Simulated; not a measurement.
## Electron–phonon scattering in CoSi2 (Fm-3m)

Question: is the lattice of CoSi2 (Fm-3m) stable, and if so, what are its coupling constant and resistivity?

Calculated with an electronic-structure code; DFT PBE, scalar-relativistic, plane waves, PAW; PAW set soft_1.

### Step 1. Set-up

It takes space group Fm-3m (No. 225, cubic). Conventional cell: a = 5.356 Å, b = 5.356 Å, c = 5.356 Å, α = 90.00°, β = 90.00°, γ = 90.00°. Co has 8 Si at 2.32 Å nearest. Nearest to Si lie 4 Co at 2.32 Å. Farther neighbours are not listed.

### Step 2. Relaxing cell and atoms

The structure is brought to rest under this functional.

Contents of input.yaml:

```yaml
crystal:
  lattice:
    - [0.0, 2.678, 2.678]
    - [2.678, 0.0, 2.678]
    - [2.678, 2.678, 0.0]
  atoms:
    - { symbol: Co, position: [0.0, 0.0, 0.0] }
    - { symbol: Si, position: [0.25, 0.25, 0.25] }
    - { symbol: Si, position: [0.75, 0.75, 0.75] }
kpoints:
  mp_grid: { grid: [10, 10, 10] }
hamiltonian:
  xc: pbe
  pseudopotentials: { kind: paw, paw: { folder: soft_1 } }
scf:
  occupations: { method: gaussian, width: 0.1 }
output:
  forces: true
  stress: true
  eigenvalues: true
relax:
  adjacent_minimum: "off"
  f_tol: 0.005
  max_steps: 80
  cell: { stress_tol: 0.05 }
```

Command:

```console
> dft run input.yaml --threads 16 --pin off --max-ram 92160MiB --backend cuda --events-out ev --progress --plain --runs-dir out --max-vram 78GiB
```

Numbers of over 12 decimals in the logs are rounded to 6 here.

Output:

```text
Engine: dft, aarch64-unknown-linux-gnu
Pseudopotentials: kind: paw
Pseudopotential: Co, paw, valence charge 17, recommended cutoff 420 eV (normal), soft_1/Co.paw
Pseudopotential: Si, paw, valence charge 4, recommended cutoff 420 eV (normal), soft_1/Si.paw
Functional definition: PBE
  parameter kappa = 0.804
  parameter beta = 0.066725
  exchange = pbe_x(kappa = kappa, mu = beta*pi^2/3)
  correlation = pbe_c(beta = beta)
[...]
Crystal: 3 atoms, lattice volume = 38.412 Å³
Basis set: ecut = 420 eV, 749 PW (Γ), exchange–correlation on 54×54×54 points (8 copies of the dense FFT grid, shifted against one another)
Bands: 17, of which v1, the nominal top of the filled ones, is band 13 counted from 1 (12 counted from 0)
Symmetry: 48 space group operations
Space group: Fm-3m (ITA 225), of the structure as read, at distance tolerance 3.4e-5 Å
k-points: 47 of 1000
Non-local potential: Co, projectors of the file, l = 0: 3, l = 1: 2, l = 2: 3, l = 3: 1
Non-local potential: Si, projectors of the file, l = 0: 2, l = 1: 2, l = 2: 1
PAW form: soft (Blöchl's): semilocal exchange-correlation on the pseudo side does not see the compensation charge
PAW one-centre angular grid: Co, 590 points (default); XC on 64 Gauss nodes
PAW one-centre angular grid: Si, 110 points (default); XC on 64 Gauss nodes
Initial density: superposition of atomic densities (chi_scale 0.1, normalization cell, long waves kept (reshape's long-wave potential 0.00 eV rms))
Initial wavefunctions: pseudopotential atomic-orbital guess
[...]
Functional: x = pbe(κ = 0.804, μ = 0.219515), c = pbe(β = 0.066725)
SCF iter   1: F=—  HF=-6400.481996 eV  |F-HF|=—  |Δ(HF+E_count)|=         —  Δρ=1.50e-1  dr2=9.25e0  ethr=3.10e-3  ⟨swp⟩=5.4  Hψ=4099  notcnv=0
preconditioner: auto → Kerker (q_TF=auto, 2.540 Å⁻¹)  [metal: Δε(μ)=0.053 eV  Ē_g=8.746 eV  σ=0.100 eV  W_gap=0.29  n_scr=14 (ndim 8)  ℏωp=24.7 eV  f_vac=0.000  D(μ)=0.86/eV (n_scr^D=0)]
SCF iter   2: F=—  HF=-6399.651244 eV  |F-HF|=—  |Δ(HF+E_count)|=   8.31e-1  Δρ=5.92e-2  dr2=2.08e0  ethr=3.10e-3  ⟨swp⟩=2.2  Hψ=1585  notcnv=0
preconditioner: auto → none  [insulator: Δε(μ)=0.115 eV  Ē_g=8.476 eV  σ=0.100 eV  W_gap=0.54  n_scr=14 (ndim 8)  ℏωp=24.7 eV  f_vac=0.000  D(μ)=0.81/eV (n_scr^D=0)  ε∞_Penn≈9.5]
SCF iter   3: F=—  HF=-6399.195967 eV  |F-HF|=—  |Δ(HF+E_count)|=   4.55e-1  Δρ=2.21e-2  dr2=1.05e-1  ethr=3.10e-3  ⟨swp⟩=2.3  Hψ=1785  notcnv=0
[...]
SCF iter   9: F=-6399.180978 eV  HF=-6399.180978 eV  |F-HF|=1.07e-9  |Δ(HF+E_count)|=   2.69e-9  Δρ=2.14e-6  dr2=1.64e-9  ethr=1.21e-10  ⟨swp⟩=2.1  Hψ=2184  notcnv=0
SCF 1 converged in 9 iterations: F = -6399.180978 eV  dr2 = 1.64e-9
  greatest PAW one-centre occupation: 1.000 electrons in one spin orbital (limit 2), on the Co atom at site 0 (counted from 0), in its partial waves of l = 0
relax step   1: F+E_penalty+E_count = -6399.18097761 eV  Δ(F+E_penalty+E_count) = +0.000e0 eV  max|allowed force component| = 2.467e-17 eV/Å  Δτ_max = 0.0000 Å  P = +0.428 GPa  Ω = 38.412 Å³  (9 SCF iters, dr2 threshold 1.00e-7 eV, accepted)
[...]
Crystal: 3 atoms, lattice volume = 38.464 Å³
[...]
iter 1 solved again at ethr=3.66e-8 eV; its pass at ethr=3.10e-3 eV (dr2=9.16e-6 eV) is discarded
[...]
SCF iter   6: F=-6399.181060 eV  HF=-6399.181060 eV  |F-HF|=3.26e-10  |Δ(HF+E_count)|=   2.21e-9  Δρ=1.07e-6  dr2=5.00e-10  ethr=1.58e-11  ⟨swp⟩=1.4  Hψ=2097  notcnv=0
SCF 2 converged in 6 iterations: F = -6399.181060 eV  dr2 = 5.00e-10
relax step   2: F+E_penalty+E_count = -6399.18106041 eV  Δ(F+E_penalty+E_count) = -8.280e-5 eV  max|allowed force component| = 8.635e-17 eV/Å  Δτ_max = 0.0000 Å  P = +0.180 GPa  Ω = 38.464 Å³  energy of the carried Pulay correction = -1.742e-5 eV  (6 SCF iters, dr2 threshold 3.00e-7 eV, accepted)
[...]
Crystal: 3 atoms, lattice volume = 38.503 Å³
[...]
iter 1 solved again at ethr=1.98e-8 eV; its pass at ethr=3.10e-3 eV (dr2=4.95e-6 eV) is discarded
[...]
SCF iter   6: F=-6399.181069 eV  HF=-6399.181069 eV  |F-HF|=1.84e-10  |Δ(HF+E_count)|=   1.45e-9  Δρ=8.16e-7  dr2=2.89e-10  ethr=9.26e-12  ⟨swp⟩=1.7  Hψ=2181  notcnv=0
SCF 3 converged in 6 iterations: F = -6399.181069 eV  dr2 = 2.89e-10
relax step   3: F+E_penalty+E_count = -6399.18106941 eV  Δ(F+E_penalty+E_count) = -8.997e-6 eV  max|allowed force component| = 9.560e-17 eV/Å  Δτ_max = 0.0000 Å  P = +0.001 GPa  Ω = 38.503 Å³  energy of the carried Pulay correction = -3.004e-5 eV  (6 SCF iters, dr2 threshold 8.09e-8 eV, accepted)
[...]
iter 1 solved again at ethr=6.35e-7 eV; its pass at ethr=3.10e-3 eV (dr2=1.59e-4 eV) is discarded
SCF iter   1: F=—  HF=-6399.181074 eV  |F-HF|=—  |Δ(HF+E_count)|=         —  Δρ=3.55e-6  dr2=1.49e-9  ethr=6.35e-7  ⟨swp⟩=3.1  Hψ=6190  notcnv=0
eigensolver tolerance schedule: the retry pair's looser diagonalisation over-reported the residual by 106844.45 of it (diagonalisation noise at an unbounded share of the residual, at the tolerance the schedule requests for it); recorded, not acted on — ethr = c·dr2/N_el stays at c = 1.0e-1
[...]
SCF iter   2: F=—  HF=-6399.181102 eV  |F-HF|=—  |Δ(HF+E_count)|=   2.81e-5  Δρ=2.49e-6  dr2=1.01e-9  ethr=5.95e-12  ⟨swp⟩=3.3  Hψ=1798  notcnv=0
SCF iter   3: F=—  HF=-6399.181102 eV  |F-HF|=—  |Δ(HF+E_count)|=  5.27e-10  Δρ=3.75e-7  dr2=4.52e-11  ethr=4.04e-12  ⟨swp⟩=2.0  Hψ=1138  notcnv=0
iter 4 did not close the SCF: its close was put off for the readings that it lacked (scf_convergence_deferred on its scf_iter line)
SCF iter   4: F=-6399.181102 eV  HF=-6399.181102 eV  |F-HF|=9.09e-13  |Δ(HF+E_count)|=  4.27e-11  Δρ=2.27e-7  dr2=2.09e-11  ethr=1.00e-12  ⟨swp⟩=1.0  Hψ=799  notcnv=0
iter 5 did not close the SCF: its close was put off for the readings that it lacked (scf_convergence_deferred on its scf_iter line)
[...]
iter 7 did not close the SCF: its close was put off for the readings that it lacked (scf_convergence_deferred on its scf_iter line)
SCF iter   7: F=-6399.181102 eV  HF=-6399.181102 eV  |F-HF|=9.09e-13  |Δ(HF+E_count)|=    0.00e0  Δρ=1.06e-8  dr2=3.88e-14  ethr=1.00e-12  ⟨swp⟩=1.0  Hψ=799  notcnv=0
SCF iter   8: F=-6399.181102 eV  HF=-6399.181102 eV  |F-HF|=1.82e-12  |Δ(HF+E_count)|=    0.00e0  Δρ=1.71e-9  dr2=9.82e-16  ethr=1.00e-12  ⟨swp⟩=3.0  Hψ=2360  notcnv=0
SCF 4 converged in 8 iterations: F = -6399.181102 eV  dr2 = 9.82e-16
relax step   4: F+E_penalty+E_count = -6399.18110206 eV  Δ(F+E_penalty+E_count) = -3.265e-5 eV  max|allowed force component| = 8.327e-17 eV/Å  Δτ_max = 0.0000 Å  P = +0.000 GPa  Ω = 38.503 Å³  stress off target by 2.99e-4 GPa  SCF on the basis re-selected at this cell (its energy is not comparable with the rows above)  (8 SCF iters)
basis re-selected at this cell: Δ(F+E_penalty+E_count) = -3.265e-5 eV, ΔP = -0.001 GPa vs the last step (what re-selecting the basis moved, of the pressure what is left beyond the Pulay correction that the steps carried, after the strain that the cell walked since its last selection, with what the two solves' SCF thresholds leave and, on support functions, any second-order correction that the steps lacked; it is no m [...]
SCF converged after 8 iterations
Free energy (F): -6399.181102 eV
Harris-Foulkes:  -6399.181102 eV  (|F-HF|=1.82e-12)
Internal energy: -6399.177361 eV  (E = F + TS)
E sigma→0 (E₀):  -6399.179232 eV
Entropy (-TS):   -0.003741 eV (-1.247 meV/atom)
Fermi energy:    12.828452 eV
--- Per-component energies (eV) ---
  E_band       = -285.300748
  E_kinetic    = 383.827080
  E_local      = -3912.652464  (includes V_loc(G=0)·N_el)
  E_nonlocal   = 478.769227
  E_hartree    = 1773.747049
  E_xc         = -209.207914
  E_vxc        = -219.913530  (∫ρ·V_xc dr)
  E_paw        = -2597.004963  (= ΣΔE_a)
  E_vpaw       = -562.825196  (= ΣTr[D̂ρ^β])
  E_aug_tail   = 0.000041  (compensation charges beyond the density's cutoff)
  E_ewald      = -2316.655417
  E_smearing   = -0.003741  (= −TS)
  E_closure    = 0.000000  (closes the sum)
  Σ components = -6399.181102   (vs F -6399.181102, Δ=0.00e0)
--- Forces (eV/Å), atoms counted from 1 ---
  atom   1  Co     0.00000000    -0.00000000    -0.00000000
  atom   2  Si    -0.00000000    -0.00000000     0.00000000
  atom   3  Si     0.00000000     0.00000000    -0.00000000
  max |Σ_I F_I| component: 5.55e-17 eV/Å
--- Stress (GPa, compression-positive) ---
        0.000299      -0.000000       0.000000
       -0.000000       0.000299      -0.000000
        0.000000       0.000000       0.000299
  P = ⅓ Tr σ = 0.0003 GPa (0.003 kbar)
--- Band table (eV; the first three rows and the last of 47) ---
  k-point 0: bands = [... 9 lower, 10.9354, 13.5666, 16.2552, 16.2552, 16.2552, 16.2692, 16.2692, 16.2692]
  k-point 1: bands = [... 9 lower, 10.8908, 13.6370, 14.6498, 15.3661, 15.3661, 17.1558, 17.1558, 18.0592]
  k-point 2: bands = [... 9 lower, 10.8085, 12.5725, 14.4798, 14.4798, 14.7889, 16.9908, 16.9908, 17.6677]
  k-point 46: bands = [... 9 lower, 10.7002, 10.8896, 11.3837, 12.1040, 15.6901, 17.3905, 17.8609, 20.3983]
--- Relaxed structure (3 steps of the walk, 3 accepted, 1 SCFs on fresh bases) ---
  F+E_penalty+E_count = -6399.18110206 eV   max|allowed force component| = 8.327e-17 eV/Å   (the final SCF, on the basis selected at the relaxed cell)
  cell:  # Å, volume = 38.5027 Å³
    - [0, 2.680117, 2.680117]
    - [2.680117, 0, 2.680117]
    - [2.680117, 2.680117, 0]
  atoms:
    - { symbol: Co, position: [0, 0, 0] }
    - { symbol: Si, position: [0.25, 0.25, 0.25] }
    - { symbol: Si, position: [0.750000, 0.750000, 0.750000] }
```

Wall time 3.3 s (1 × NVIDIA GB200 with 16 threads of Arm Neoverse V2, shared host); peak memory 1 GiB.

This run has no spin polarisation, although Co can carry a moment.

Little changed from the start: no atom moved by 0.005 Å and no cell edge by 0.1 %.

Numbers from this step:

* pressure: 2.99e-4 GPa
* volume per atom: 12.83 Å³/atom
* metallic on mesh: yes
* gap on the k-mesh: 0 eV

The largest force is now zero by symmetry and the largest stress component 3.0e-4 GPa, small enough for phonons.

### Step 3. Coupling and resistivity: q 2×2×2, k 8×8×8, scattering 12×12×12

Phonons, couplings and the Boltzmann equation in one run.

Contents of input.yaml:

```yaml
crystal:
  lattice:
    - [0.0, 2.6801166171, 2.6801166171]
    - [2.6801166171, 0.0, 2.6801166171]
    - [2.6801166171, 2.6801166171, 0.0]
  atoms:
    - { symbol: Co, position: [0.0, 0.0, 0.0] }
    - { symbol: Si, position: [0.25, 0.25, 0.25] }
    - { symbol: Si, position: [0.75, 0.75, 0.75] }
kpoints:
  mp_grid: { grid: [8, 8, 8] }
hamiltonian:
  xc: pbe
  pseudopotentials: { kind: paw, paw: { folder: soft_1 } }
scf:
  occupations: { method: methfessel_paxton, width: 0.2 }
output:
  eigenvalues: true
phonons:
  method: dfpt
  qmesh: [2, 2, 2]
  temperatures: { t_max: 1000, t_step: 50 }
  qpath:
    path:
      - [[0.0, 0.0, 0.0], [0.5, 0.0, 0.5], [0.625, 0.25, 0.625]]
      - [[0.375, 0.375, 0.75], [0.0, 0.0, 0.0], [0.5, 0.5, 0.5], [0.5, 0.25, 0.75], [0.5, 0.0, 0.5]]
    npoints: 6
  electrical_resistivity:
    mesh: [12, 12, 12]
    temperatures: [20.0, 50.0, 80.0, 100.0, 150.0, 200.0, 273.0, 300.0, 400.0, 500.0, 600.0, 800.0]
  superconductivity: { mesh: [12, 12, 12] }
```

Output:

```text
[...]
Crystal: 3 atoms, lattice volume = 38.503 Å³
Basis set: ecut = 420 eV, 749 PW (Γ), exchange–correlation on 54×54×54 points (8 copies of the dense FFT grid, shifted against one another)
Bands: 17, of which v1, the nominal top of the filled ones, is band 13 counted from 1 (12 counted from 0)
Symmetry: 48 space group operations
k-points: 29 of 512
[...]
SCF iter   1: F=—  HF=-6400.488407 eV  |F-HF|=—  |Δ(HF+E_count)|=         —  Δρ=1.50e-1  dr2=9.30e0  ethr=3.10e-3  ⟨swp⟩=5.2  Hψ=2495  notcnv=0
[...]
SCF iter   2: F=—  HF=-6399.654581 eV  |F-HF|=—  |Δ(HF+E_count)|=   8.34e-1  S|Δr|=    0.00e0  Δρ=5.98e-2  dr2=2.12e0  ethr=3.10e-3  ⟨swp⟩=2.1  Hψ=980  notcnv=0
[...]
SCF iter  10: F=-6399.176481 eV  HF=-6399.176481 eV  |F-HF|=1.55e-11  |Δ(HF+E_count)|=   1.69e-9  S|Δr|=    0.00e0  Δρ=2.32e-7  dr2=9.77e-12  ethr=1.00e-12  ⟨swp⟩=5.2  Hψ=2896  notcnv=0
SCF 1 converged in 10 iterations: F = -6399.176481 eV  dr2 = 9.77e-12
[...]
phonons: the bands overlap, so this run is a metal and interpolates without the dipole-dipole term. If the crystal is really an insulator or semiconductor, its LO-TO splitting is missing
[...]
NSCF: frozen V_eff on 29 k-points, pencils in batches of 32, up to order 68
[...]
NSCF: frozen V_eff on 29 k-points
[...]
DFPT response loops at q = (0, 0, 0) (fractional): preconditioner auto → Kerker (q_TF=auto, 2.539 Å⁻¹) (partly filled bands, converged f_vac=0.000); β = 1.00, the filter's whole step (`scf.mixing.beta` (0.50) is not read by the response loops under this deck's `scf.mixing.preconditioner`; to damp them name `kerker` or `kerker_dos`, under which they read `scf.mixing.beta`, and type it under 1.00, their step now; both keys bind the ground state too); Anderson in place of MSR1; while a model of the screening serves, it and β = 1 on shorter waves in the place of filter and β
[...]
SCF iter   1: F=—  HF=-6400.488407 eV  |F-HF|=—  |Δ(HF+E_count)|=         —  Δρ=1.50e-1  dr2=9.30e0  ethr=3.10e-3  ⟨swp⟩=5.2  Hψ=2495  notcnv=0
[...]
SCF iter   4: F=—  HF=-6399.175944 eV  |F-HF|=—  |Δ(HF+E_count)|=   3.13e-2  S|Δr|=    0.00e0  Δρ=9.94e-3  dr2=2.82e-2  ethr=1.07e-3  ⟨swp⟩=2.0  Hψ=577  notcnv=0
[...]
SCF 2 converged in 10 iterations: F = -6399.176481 eV  dr2 = 9.71e-12
[...]
SCF converged after 10 iterations
[...]
mean free path at 50 K (of a tensor a third of its trace): 544 nm by what each carries, 471 by the Fermi surface alone
  Hall coefficient in a weak field at 50 K (a third of the trace): 2.281e-10 m³/C (how far it moves between the two finest meshes is not known); by each state's relaxation time: 2.034e-10 m³/C; by a constant relaxation time: 2.302e-10 m³/C
[...]
the resistivity times a path that all electrons share, by the Fermi surface of the deck's mesh alone (a third of the trace): 9.634e-16 Ω·m²
  not converged in the mesh (the resistivity at 20 K by 3.73 %; the resistivity at 50 K by 7.09 %; the resistivity at 80 K by 7.50 %; the resistivity at 100 K by 7.54 %; the resistivity at 150 K by 7.90 %; the resistivity at 200 K by 8.24 %; the resistivity at 273 K by 8.47 %; the resistivity at 300 K by 8.51 %; the resistivity at 400 K by 8.52 %; the resistivity at 500 K by 8.46 %; the resistivity at 600 K by 8.37 % [...]
  vibrations of 8 cells: unjudged by the run; compare a larger repeat
  the changes of the potential over all sites missed a rigid shift's by 0.00 % (the site terms' by 0.00 %)
  at the force constants' own smearing the fine mesh and the k-points of their solves give squared frequencies that differ by 10.8 % of the larger at the most, at (0, 0, 0)
--- Superconductivity: potentials and phonons of a 2×2×2 supercell ---
           mesh         λ    ħω_log (meV)  μ* declared at (meV)
       12×12×12    0.3998          25.795               31.375
          6×6×6    0.3959          25.963               31.408
          3×3×3    0.4591          27.140               32.189
  λ by the species' shares of the modes' patterns: Co 0.1669, Si 0.2329
  with the Fermi level up to 48.1 meV (the hardest mode) off, states and modes as they are: density of states 0.4980 to 0.5539 /eV of one spin and cell, λ 0.3839 to 0.4190
  transition temperature on the deck's mesh (K), isotropic and anisotropic, restricted to the Fermi surface (FSR) and over the full bandwidth (FBW), and the last with the density of states resolved in a narrower window:
        μ*   McMillan   Allen–Dynes      iso. FSR      iso. FBW    aniso. FSR    aniso. FBW  narrow window
      0.08      1.948         1.982         1.763         1.767         1.951         1.955          1.956
      0.10      1.254         1.274         1.096         1.099         1.253         1.256          1.256
      0.12      0.739         0.750         0.627         0.629         0.750         0.753          0.752
      0.13      0.545         0.552         0.456         0.457         0.563         0.564          0.564
      0.14      0.388         0.393         0.322         0.323         0.412         0.413          0.413
      0.16      0.173         0.175         0.143         0.144         0.202         0.203          0.203
      0.20      0.015         0.016    none_found    none_found    none_found    none_found     none_found
  none_found: no transition down to 0.1 K
  isotope coefficients −∂ln Tc/∂ln M under μ* = 0.13, the force constants as they are, of the isotropic transitions restricted to the Fermi surface and over the full bandwidth: Co 0.182 and 0.182, Si 0.037 and 0.037
  gaps at the Fermi level over the full bandwidth under μ* = 0.1, 0.314 K: 0.115 to 0.282 meV
[...]
converged in the mesh: between neighbouring meshes, the two finest first, λ moves by 0.97 % and 15.95 % and the anisotropic transition temperature over the full bandwidth at μ* = 0.13 by 2.20 % and 181.82 %; converged means that the two finest part by at most 2.00 % and 5.00 %
  vibrations of 8 cells: unjudged by the run; compare a larger repeat
[...]
```

Run time: 14 s. Hardware: 1 × NVIDIA GB200 with 16 threads; peak memory 2.6 GiB.

Numbers from this step:

- zero-point energy: 0.1544 eV/cell
- share of imaginary modes in the plain interpolation between solved wavevectors: 0
- highest frequency, solved or plainly interpolated: 378.5 cm⁻¹
- Debye temperature (second moment): 537 K
- resistivity at 300 K: 10.79 μΩ cm
- coupling constant λ: 0.3998
- density of states at the Fermi level: 0.5239 states/eV a spin and cell
- log mean phonon energy ħω_log: 25.79 meV
- transport coupling constant λ_tr: 0.3928, 0.3928, 0.3928 (xx, yy, zz)
- Drude plasma energy: 6.19, 6.19, 6.19 eV (xx, yy, zz)
- resistivity times mean free path: 9.634, 9.634, 9.634 × 10⁻¹⁶ Ω m² (xx, yy, zz)
- second-moment phonon energy ħω₂: 31.38 meV

The Eliashberg function α²F has structure finer than the step of the table below, so its rows give means over 1 meV, whole bins alone (the curve runs from 0.188 to 48.0 meV). Peaks (meV: height): α²F 21.3: 0.154, 37.8: 0.347, 45.3: 0.980; α²F tr 19.4: 0.186, 33.7: 0.297, 45.3: 0.970.

The Eliashberg function α²F by phonon energy; means over each step:

| phonon energy (meV) | α²F | α²F tr |
| --- | --- | --- |
| 2 | 6.5e-5 | 0 |
| 3 | 3.1e-4 | 4.9e-5 |
| 4 | 0.00111 | 2.3e-4 |
| 5 | 0.00292 | 7.1e-4 |
| 6 | 0.00492 | 0.00137 |
| 7 | 0.00776 | 0.00244 |
| 8 | 0.0121 | 0.00416 |
| 9 | 0.0186 | 0.00706 |
| 10 | 0.0262 | 0.0112 |
| 11 | 0.0351 | 0.0171 |
| 12 | 0.0470 | 0.0269 |
| 13 | 0.0593 | 0.0403 |
| 14 | 0.0789 | 0.0643 |
| 15 | 0.101 | 0.0949 |
| 16 | 0.115 | 0.119 |
| 17 | 0.128 | 0.142 |
| 18 | 0.138 | 0.162 |
| 19 | 0.145 | 0.179 |
| 20 | 0.144 | 0.180 |
| 21 | 0.146 | 0.178 |
| 22 | 0.102 | 0.123 |
| 23 | 0.0798 | 0.0954 |
| 24 | 0.0773 | 0.0913 |
| 25 | 0.0717 | 0.0855 |
| 26 | 0.0668 | 0.0809 |
| 27 | 0.0396 | 0.0470 |
| 28 | 0.0246 | 0.0283 |
| 29 | 0.0381 | 0.0504 |
| 30 | 0.0774 | 0.109 |
| 31 | 0.0913 | 0.128 |
| 32 | 0.0758 | 0.105 |
| 33 | 0.145 | 0.190 |
| 34 | 0.224 | 0.266 |
| 35 | 0.225 | 0.229 |
| 36 | 0.246 | 0.224 |
| 37 | 0.280 | 0.231 |
| 38 | 0.277 | 0.207 |
| 39 | 0.235 | 0.154 |
| 40 | 0.155 | 0.102 |
| 41 | 0.0728 | 0.0826 |
| 42 | 0.0816 | 0.0681 |
| 43 | 0.178 | 0.153 |
| 44 | 0.274 | 0.251 |
| 45 | 0.652 | 0.643 |
| 46 | 0.505 | 0.475 |
| 47 | 0.213 | 0.220 |

Resistivity, by row:

| T (K) | ρ_xx (μΩ cm) | ρ_yy | ρ_zz | ρ by Ziman's lowest order, mean | ρ by relaxation times, mean | within 2 % of the coarser mesh |
| --- | --- | --- | --- | --- | --- | --- |
| 20 | 0.002852 | 0.002852 | 0.002852 | 0.005735 | 0.007978 | no |
| 50 | 0.2045 | 0.2045 | 0.2045 | 0.2969 | 0.2681 | no |
| 80 | 0.8928 | 0.8928 | 0.8928 | 1.119 | 0.9985 | no |
| 100 | 1.59 | 1.59 | 1.59 | 1.875 | 1.696 | no |
| 150 | 3.778 | 3.778 | 3.778 | 4.097 | 3.875 | no |
| 200 | 6.153 | 6.153 | 6.153 | 6.442 | 6.263 | no |
| 273 | 9.559 | 9.559 | 9.559 | 9.82 | 9.708 | no |
| 300 | 10.79 | 10.79 | 10.79 | 11.05 | 10.95 | no |
| 400 | 15.21 | 15.21 | 15.21 | 15.51 | 15.43 | no |
| 500 | 19.51 | 19.51 | 19.51 | 19.9 | 19.8 | no |
| 600 | 23.75 | 23.75 | 23.75 | 24.26 | 24.09 | no |
| 800 | 32.14 | 32.14 | 32.14 | 33.02 | 32.58 | no |

By its own test the run is not converged in the mesh. λ = 0.400 and 10.8 μΩ cm at 300 K. The run's own test puts 9 % between its two finest meshes on the component of the resistivity at 300 K that moves most, so it is not converged.

(Continued in part 2 of 2.)

[Logs are printed without paths, hosts, clocks, repeated set-up lines and the standing remarks that a program may print on its own settings, such as how far it seeks lower states.]

[Hosts, paths, dates, database ids (printed as entryN), source tags and the programs' standing remarks are cut or masked in the printed files.]
